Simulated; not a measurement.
# YN (model cell, started as CsCl type): a soft mode frozen in, part 2 of 3

Wanted: the energy along a soft mode of YN (model cell, started as CsCl type) and the structure at the end.

DFT LDA, scalar-relativistic, plane waves, PAW.

So far, highest frequency on the path or at a solved wavevector (cm⁻¹): step 2 (phonons on a q mesh) 552. Also lowest frequency on the path (cm⁻¹): step 2 -271.

The structure was built from a prototype and need not be the compound's stable phase.

## 5. Energy along the mode, all amplitudes (two of the runs are shown above)

An imaginary frequency means negative curvature, so the energy should fall and then rise again as anharmonic terms take over.

This step gave:

```yaml
depth_at_the_lowest_point_sampled: 17.22 meV/atom
largest_atomic_shift_at_that_point: 0.22 Å
```

Energy from the parent against largest atomic shift:

```
largest atomic shift (Å)  energy from the parent (meV/atom)
                   0.000                                  0
                   0.040                              -1.02
                   0.080                              -3.81
                   0.140                              -9.99
                   0.220                              -17.2
                   0.320                              -10.5
                   0.450                               55.3
```

Displacement at unit largest shift by atom:

```
atom  x (Å)   y (Å)   z (Å)   size
  Y1  0.000  -0.111  -0.111  0.157
  N2  0.000   0.707   0.707  1.000
```

The lowest of the steps tried is at 0.22 Å, 17.2 meV/atom below the parent; the bottom of the well need not coincide with a step.

## 6. Relaxation from the frozen mode

Starting from the lowest point found, all atoms and the cell are let go, so that strain and other modes of the same symmetry can join in.

input.yaml reads:

```yaml
crystal:
  lattice:
    - [2.9320316301, 0.0, 0.0]
    - [0.0, 2.9320316301, 0.0]
    - [0.0, 0.0, 2.9320316301]
  atoms:
    - { symbol: "Y", position: [0.0, -0.0083589914, -0.0083589914] }
    - { symbol: "N", position: [0.5, 0.5530565531, 0.5530565531] }
kpoints:
  mp_grid: { grid: [12, 12, 12] }
hamiltonian:
  xc: lda
scf:
  occupations: { method: methfessel_paxton, width: 0.15 }
output:
  forces: true
  stress: true
  eigenvalues: true
relax:
  adjacent_minimum: "off"
  f_tol: 0.002
  max_steps: 120
  cell: { stress_tol: 0.03 }
```

On the command line:

```sh
dft run input.yaml --threads 4 --pin off --max-ram 7168MiB --backend cpu --events-out ev --progress --plain --runs-dir out
```

Numbers of over 12 decimals in the logs are rounded to 6 here.

Output:

```text
[...]
Crystal: 2 atoms, lattice volume = 25.206 Å³
Basis set: ecut = 420 eV, 485 PW (Γ)
Bands: 12, of which v1, the nominal top of the filled ones, is band 8 counted from 1 (7 counted from 0)
Symmetry: 4 space group operations
[...]
k-points: 301 of 1728 (time reversal used)
[...]
SCF iter   1: F=—  HF=-4121.500351 eV  |F-HF|=—  |Δ(HF+E_count)|=         —  Δρ=9.00e-3  dr2=1.06e-2  ethr=1.77e-3  ⟨swp⟩=5.0  Hψ=18584  notcnv=0
[...]
SCF iter   5: F=-4121.497648 eV  HF=-4121.497648 eV  |F-HF|=5.23e-9  |Δ(HF+E_count)|=   1.04e-9  S|Δr|=    0.00e0  Δρ=1.47e-5  dr2=2.82e-8  ethr=6.25e-10  ⟨swp⟩=5.0  Hψ=16594  notcnv=0
SCF 1 converged in 5 iterations: F = -4121.497648 eV  dr2 = 2.82e-8
[...]
relax step   1: F+E_penalty+E_count = -4121.49764805 eV  Δ(F+E_penalty+E_count) = +0.000e0 eV  max|allowed force component| = 5.706e-2 eV/Å  Δτ_max = 0.0000 Å  P = +3.308 GPa  Ω = 25.206 Å³  (5 SCF iters, dr2 threshold 1.00e-7 eV, accepted)
Crystal: 2 atoms, lattice volume = 26.283 Å³
Basis set: ecut = 420 eV, 487 PW (Γ)
[...]
SCF iter   5: F=-4121.505349 eV  HF=-4121.505349 eV  |F-HF|=4.00e-9  |Δ(HF+E_count)|=   3.34e-8  S|Δr|=    0.00e0  Δρ=1.46e-5  dr2=2.44e-8  ethr=1.25e-9  ⟨swp⟩=5.0  Hψ=16765  notcnv=0
SCF 2 converged in 5 iterations: F = -4121.505349 eV  dr2 = 2.44e-8
relax step   2: F+E_penalty+E_count = -4121.50534919 eV  Δ(F+E_penalty+E_count) = -7.701e-3 eV  max|allowed force component| = 1.382e-1 eV/Å  Δτ_max = 0.0262 Å  P = -2.922 GPa  Ω = 26.283 Å³  energy of the carried Pulay correction = -3.023e-3 eV  (5 SCF iters, dr2 threshold 2.00e-7 eV, accepted)
Crystal: 2 atoms, lattice volume = 26.452 Å³
Basis set: ecut = 420 eV, 483 PW (Γ)
[...]
SCF iter   4: F=-4121.525546 eV  HF=-4121.525546 eV  |F-HF|=1.14e-8  |Δ(HF+E_count)|=   9.33e-8  S|Δr|=    0.00e0  Δρ=3.19e-5  dr2=9.20e-8  ethr=1.25e-9  ⟨swp⟩=6.1  Hψ=17444  notcnv=0
SCF 3 converged in 4 iterations: F = -4121.525546 eV  dr2 = 9.20e-8
relax step   3: F+E_penalty+E_count = -4121.52554610 eV  Δ(F+E_penalty+E_count) = -2.020e-2 eV  max|allowed force component| = 1.346e-1 eV/Å  Δτ_max = 0.0120 Å  P = -3.206 GPa  Ω = 26.452 Å³  energy of the carried Pulay correction = -3.485e-3 eV  (4 SCF iters, dr2 threshold 2.00e-7 eV, accepted)
[... from here on, the SCF cycles and remarks between the steps are left out ...]
relax step   4: F+E_penalty+E_count = -4121.60711773 eV  Δ(F+E_penalty+E_count) = -8.157e-2 eV  max|allowed force component| = 8.315e-2 eV/Å  Δτ_max = 0.0445 Å  P = -2.733 GPa  Ω = 26.874 Å³  energy of the carried Pulay correction = -4.628e-3 eV  (5 SCF iters, dr2 threshold 2.00e-7 eV, accepted)
relax step   5: F+E_penalty+E_count = -4121.71592298 eV  Δ(F+E_penalty+E_count) = -1.088e-1 eV  max|allowed force component| = 1.308e-2 eV/Å  Δτ_max = 0.0439 Å  P = -2.282 GPa  Ω = 27.326 Å³  energy of the carried Pulay correction = -5.831e-3 eV  (5 SCF iters, dr2 threshold 2.00e-7 eV, accepted)
relax step   6: F+E_penalty+E_count = -4121.83005150 eV  Δ(F+E_penalty+E_count) = -1.141e-1 eV  max|allowed force component| = 8.653e-2 eV/Å  Δτ_max = 0.0443 Å  P = -1.815 GPa  Ω = 27.748 Å³  energy of the carried Pulay correction = -6.937e-3 eV  (5 SCF iters, dr2 threshold 2.00e-7 eV, accepted)
relax step   7: F+E_penalty+E_count = -4121.95041587 eV  Δ(F+E_penalty+E_count) = -1.204e-1 eV  max|allowed force component| = 2.363e-1 eV/Å  Δτ_max = 0.0433 Å  P = -0.073 GPa  Ω = 27.793 Å³  energy of the carried Pulay correction = -7.055e-3 eV  (5 SCF iters, dr2 threshold 2.00e-7 eV, accepted)
relax step   8: F+E_penalty+E_count = -4122.04638776 eV  Δ(F+E_penalty+E_count) = -9.597e-2 eV  max|allowed force component| = 3.277e-1 eV/Å  Δτ_max = 0.0233 Å  P = +2.914 GPa  Ω = 27.201 Å³  energy of the carried Pulay correction = -5.502e-3 eV  (5 SCF iters, dr2 threshold 2.00e-7 eV, accepted)
relax step   9: F+E_penalty+E_count = -4122.08295123 eV  Δ(F+E_penalty+E_count) = -3.656e-2 eV  max|allowed force component| = 3.481e-2 eV/Å  Δτ_max = 0.0418 Å  P = +0.112 GPa  Ω = 27.251 Å³  energy of the carried Pulay correction = -5.634e-3 eV  (5 SCF iters, dr2 threshold 2.00e-7 eV, accepted)
relax step  10: F+E_penalty+E_count = -4122.08318977 eV  Δ(F+E_penalty+E_count) = -2.385e-4 eV  max|allowed force component| = 1.003e-2 eV/Å  Δτ_max = 0.0086 Å  P = -0.369 GPa  Ω = 27.325 Å³  energy of the carried Pulay correction = -5.830e-3 eV  (4 SCF iters, dr2 threshold 2.00e-7 eV, accepted)
relax step  11: F+E_penalty+E_count = -4122.08346919 eV  Δ(F+E_penalty+E_count) = -2.794e-4 eV  max|allowed force component| = 3.367e-4 eV/Å  Δτ_max = 0.0022 Å  P = +0.001 GPa  Ω = 27.271 Å³  energy of the carried Pulay correction = -5.688e-3 eV  (3 SCF iters, dr2 threshold 2.00e-7 eV, accepted)
relax step  12: F+E_penalty+E_count = -4122.24611347 eV  Δ(F+E_penalty+E_count) = -1.626e-1 eV  max|allowed force component| = 2.049e-2 eV/Å  Δτ_max = 0.0000 Å  P = +4.459 GPa  Ω = 27.271 Å³  stress off target by 1.14e1 GPa  SCF on the basis re-selected at this cell (its energy is not comparable with the rows above)  (7 SCF iters)
relax step  13: F+E_penalty+E_count = -4122.29213184 eV  Δ(F+E_penalty+E_count) = -4.602e-2 eV  max|allowed force component| = 1.429e-3 eV/Å  Δτ_max = 0.0142 Å  P = +1.413 GPa  Ω = 27.815 Å³  energy of the carried Pulay correction = -1.517e-3 eV  (5 SCF iters, dr2 threshold 2.00e-7 eV, accepted)
relax step  14: F+E_penalty+E_count = -4122.29360756 eV  Δ(F+E_penalty+E_count) = -1.476e-3 eV  max|allowed force component| = 4.783e-4 eV/Å  Δτ_max = 0.0019 Å  P = -0.578 GPa  Ω = 28.131 Å³  energy of the carried Pulay correction = -2.357e-3 eV  (4 SCF iters, dr2 threshold 2.00e-7 eV, accepted)
relax step  15: F+E_penalty+E_count = -4122.29439389 eV  Δ(F+E_penalty+E_count) = -7.863e-4 eV  max|allowed force component| = 6.141e-4 eV/Å  Δτ_max = 0.0002 Å  P = -0.025 GPa  Ω = 28.052 Å³  energy of the carried Pulay correction = -2.157e-3 eV  (3 SCF iters, dr2 threshold 2.00e-7 eV, accepted)
relax step  16: F+E_penalty+E_count = -4122.29441908 eV  Δ(F+E_penalty+E_count) = -2.519e-5 eV  max|allowed force component| = 9.181e-4 eV/Å  Δτ_max = 0.0002 Å  P = +0.026 GPa  Ω = 28.043 Å³  energy of the carried Pulay correction = -2.133e-3 eV  (3 SCF iters, dr2 threshold 9.01e-9 eV, accepted)
relax step  17: F+E_penalty+E_count = -4122.29440793 eV  Δ(F+E_penalty+E_count) = +1.115e-5 eV  max|allowed force component| = 2.278e-5 eV/Å  Δτ_max = 0.0001 Å  P = +0.000 GPa  Ω = 28.047 Å³  energy of the carried Pulay correction = -2.145e-3 eV  (3 SCF iters, dr2 threshold 4.24e-9 eV, accepted)
relax step  18: F+E_penalty+E_count = -4122.29817139 eV  Δ(F+E_penalty+E_count) = -3.763e-3 eV  max|allowed force component| = 1.234e-4 eV/Å  Δτ_max = 0.0000 Å  P = +0.170 GPa  Ω = 28.047 Å³  stress off target by 4.17e-1 GPa  SCF on the basis re-selected at this cell (its energy is not comparable with the rows above)  (5 SCF iters)
relax step  19: F+E_penalty+E_count = -4122.29815631 eV  Δ(F+E_penalty+E_count) = +1.509e-5 eV  max|allowed force component| = 1.160e-4 eV/Å  Δτ_max = 0.0002 Å  P = +0.006 GPa  Ω = 28.076 Å³  energy of the carried Pulay correction = -7.551e-5 eV  (3 SCF iters, dr2 threshold 2.00e-7 eV, accepted)
[...]
SCF iter   5: F=-4122.298235 eV  HF=-4122.298235 eV  |F-HF|=1.82e-12  |Δ(HF+E_count)|=  9.09e-13  S|Δr|=    0.00e0  Δρ=3.25e-8  dr2=2.42e-13  ethr=1.00e-12  ⟨swp⟩=5.0  Hψ=13192  notcnv=0
SCF 20 converged in 5 iterations: F = -4122.298235 eV  dr2 = 2.42e-13
relax step  20: F+E_penalty+E_count = -4122.29823492 eV  Δ(F+E_penalty+E_count) = -7.861e-5 eV  max|allowed force component| = 8.035e-5 eV/Å  Δτ_max = 0.0000 Å  P = +0.007 GPa  Ω = 28.076 Å³  stress off target by 1.53e-2 GPa  SCF on the basis re-selected at this cell (its energy is not comparable with the rows above)  (5 SCF iters)
[...]
SCF converged after 5 iterations
[...]
Free energy (F): -4122.298235 eV
[...]
Internal energy: -4122.298309 eV  (E = F + TS)
E sigma→0 (E₀):  -4122.298253 eV
Entropy (-TS):   0.000074 eV (0.037 meV/atom)
Fermi energy:    12.761520 eV
[...]
--- Forces (eV/Å), atoms counted from 1 ---
  atom   1  Y      0.00000000     0.00008038     0.00008038
  atom   2  N      0.00000000    -0.00008033    -0.00008033
  max |Σ_I F_I| component: 5.27e-8 eV/Å
--- Stress (GPa, compression-positive) ---
        0.005857       0.000000      -0.000000
        0.000000       0.007520       0.007738
        0.000000       0.007738       0.007520
  P = ⅓ Tr σ = 0.0070 GPa (0.070 kbar)
--- Band table (eV; the first three rows and the last of 301) ---
  k-point 0: bands = [... 4 lower, -0.4267, 11.0154, 11.0162, 12.5844, 12.9285, 16.1312, 18.8415, 18.8424]
  k-point 1: bands = [... 4 lower, -0.3139, 10.7259, 11.1005, 12.7040, 12.8146, 16.5883, 18.5955, 18.8679]
  k-point 2: bands = [... 4 lower, -0.0190, 10.1188, 11.3271, 12.5218, 13.0038, 17.5219, 18.2123, 18.9716]
  k-point 300: bands = [... 4 lower, 0.5642, 9.4340, 10.2234, 10.2766, 15.5379, 18.5914, 20.4745, 21.2845]
--- Relaxed structure (17 steps of the walk, 17 accepted, 3 SCFs on fresh bases) ---
  F+E_penalty+E_count = -4122.29823492 eV   max|allowed force component| = 8.035e-5 eV/Å   (the final SCF, on the basis selected at the relaxed cell)
  cell:  # Å, volume = 28.0765 Å³
    - [2.995153, 0, 0]
    - [0, 3.177866, 0.851384]
    - [0, 0.851384, 3.177866]
  atoms:
    - { symbol: Y, position: [0, -0.060986, -0.060986] }
    - { symbol: N, position: [0.5, 0.605683, 0.605683] }
```

Elapsed: 46 s, on 4 threads of Intel Xeon Platinum 8259CL at 2.50GHz (Skylake/Cascade Lake), shared host; peak memory 0.52 GiB.

Relaxation path:

| step | energy less that of the first step (eV) | largest force component (eV/Å) | pressure (GPa) | volume (Å³) |
| --- | --- | --- | --- | --- |
| 1 | 0.0000 | 0.0571 | 3.31 | 25.21 |
| 2 | -0.0077 | 0.1382 | -2.92 | 26.28 |
| 3 | -0.0279 | 0.1346 | -3.21 | 26.45 |
| 4 | -0.1095 | 0.0831 | -2.73 | 26.87 |
| 5 | -0.2183 | 0.0131 | -2.28 | 27.33 |
| 6 | -0.3324 | 0.0865 | -1.82 | 27.75 |
| 7 | -0.4528 | 0.2363 | -0.07 | 27.79 |
| 8 | -0.5487 | 0.3277 | 2.91 | 27.20 |
| 9 | -0.5853 | 0.0348 | 0.11 | 27.25 |
| 10 | -0.5855 | 0.0100 | -0.37 | 27.33 |
| 11 | -0.5858 | 0.0003 | 0.00 | 27.27 |
| 12* | -0.7485 | 0.0205 | 4.46 | 27.27 |
| 13 | -0.7945 | 0.0014 | 1.41 | 27.81 |
| 14 | -0.7960 | 0.0005 | -0.58 | 28.13 |
| 15 | -0.7967 | 0.0006 | -0.02 | 28.05 |
| 16 | -0.7968 | 0.0009 | 0.03 | 28.04 |
| 17 | -0.7968 | 0.0000 | 0.00 | 28.05 |
| 18* | -0.8005 | 0.0001 | 0.17 | 28.05 |
| 19 | -0.8005 | 0.0001 | 0.01 | 28.08 |
| 20* | -0.8006 | 0.0001 | 0.01 | 28.08 |

Relaxation steps marked * repeat the geometry before them on a plane-wave basis chosen anew for their cell, so energy and pressure can jump there.

The run keeps the 4 symmetry operations that it works with, so distortions that break them were not tested.

```csv
cell as run,before,after,change
a (Å),2.932,2.995,+2.2 %
b (Å),2.932,3.290,+12.2 %
c (Å),2.932,3.290,+12.2 %
α (°),90.00,60.00,-33.3 %
volume (Å³/atom),12.60,14.04,+11.4 %
```

The atoms that moved most (Å, as changes of fractional coordinates times the final cell):

```csv
atom,dx,dy,dz,length
Y1,0.000,-0.212,-0.212,0.300
N2,0.000,0.212,0.212,0.300
```

Final coordinates:

```xyz
2
Lattice="2.9952 0.0000 0.0000 0.0000 3.1779 0.8514 0.0000 0.8514 3.1779" Properties=species:S:1:pos:R:3 pbc="T T T"
Y     0.0000   -0.2457   -0.2457
N     1.4976    2.4404    2.4404
```

Numbers from this step:

- pressure: 0.006966 GPa
- volume per atom: 14.04 Å³
- gap on the k-mesh: 0.1105 eV

The distorted start has space group Amm2; the relaxation ends in P-6m2.

## 7. The new phase in its own primitive cell

The relaxed structure is symmetrised, reduced to its primitive cell and relaxed tightly, as its phonons need.

input.yaml, the sections that differ from step 6:

```yaml
crystal:
  lattice:
    - [3.2899368696, 0.0, 0.0]
    - [-1.6449684348, 2.8491689059, 0.0]
    - [0.0, 0.0, 2.9951533118]
  atoms:
    - { symbol: "Y", position: [0.6666666667, 0.3333333333, 0.0] }
    - { symbol: "N", position: [0.3333333333, 0.6666666667, 0.5] }
kpoints:
  mp_grid: { grid: [12, 12, 10] }
relax:
  adjacent_minimum: "off"
  f_tol: 0.001
  max_steps: 60
  cell: { stress_tol: 0.01 }
# hamiltonian, scf, output: as in step 6
```

Output:

```text
[...]
Crystal: 2 atoms, lattice volume = 28.075 Å³
Basis set: ecut = 420 eV, 575 PW (Γ)
Bands: 12, of which v1, the nominal top of the filled ones, is band 8 counted from 1 (7 counted from 0)
Symmetry: 12 space group operations
[...]
k-points: 114 of 1440 (time reversal used)
[...]
k-point 113: bands = [... 4 lower, 0.5115, 8.3539, 9.9641, 12.2378, 15.5766, 18.9036, 20.5185, 21.2364]
--- Relaxed structure (3 steps of the walk, 2 accepted, 1 SCFs on fresh bases) ---
[...]
cell:  # Å, volume = 28.0775 Å³
    - [3.289974, 0.0, 0.0]
    - [-1.644987, 2.849201, 0.0]
    - [0.0, 0.0, 2.995314]
  atoms:
    - { symbol: Y, position: [0.666667, 0.333333, 0.0] }
    - { symbol: N, position: [0.333333, 0.666667, 0.5] }
[key lines of the parts left out:]
SCF converged after 4 iterations
Free energy (F): -4122.297504 eV
Fermi energy:    12.761083 eV
P = ⅓ Tr σ = 0.0004 GPa (0.004 kbar)
```

Elapsed: 3.8 s, on 4 threads; peak memory 0.43 GiB; 13 s of CPU time.

Little changed from the start: no atom moved by 0.005 Å and no cell edge by 0.1 %.

This step gave:

```
pressure           : 3.90e-4 GPa
gap on the k-mesh  : 0.1109 eV
direct gap on mesh : 0.1109 eV
```

The forces vanish by symmetry and the pressure is 0.000 GPa, within the tolerances set. The cell now holds 14.04 Å³/atom.

(Part 2 of 3 ends here.)

[Logs are printed without paths, hosts, clocks, repeated set-up lines and the standing remarks that a program may print on its own settings, such as how far it seeks lower states.]

[Hosts, paths, dates, database ids (printed as entryN), source tags and the programs' standing remarks are cut or masked in the printed files.]
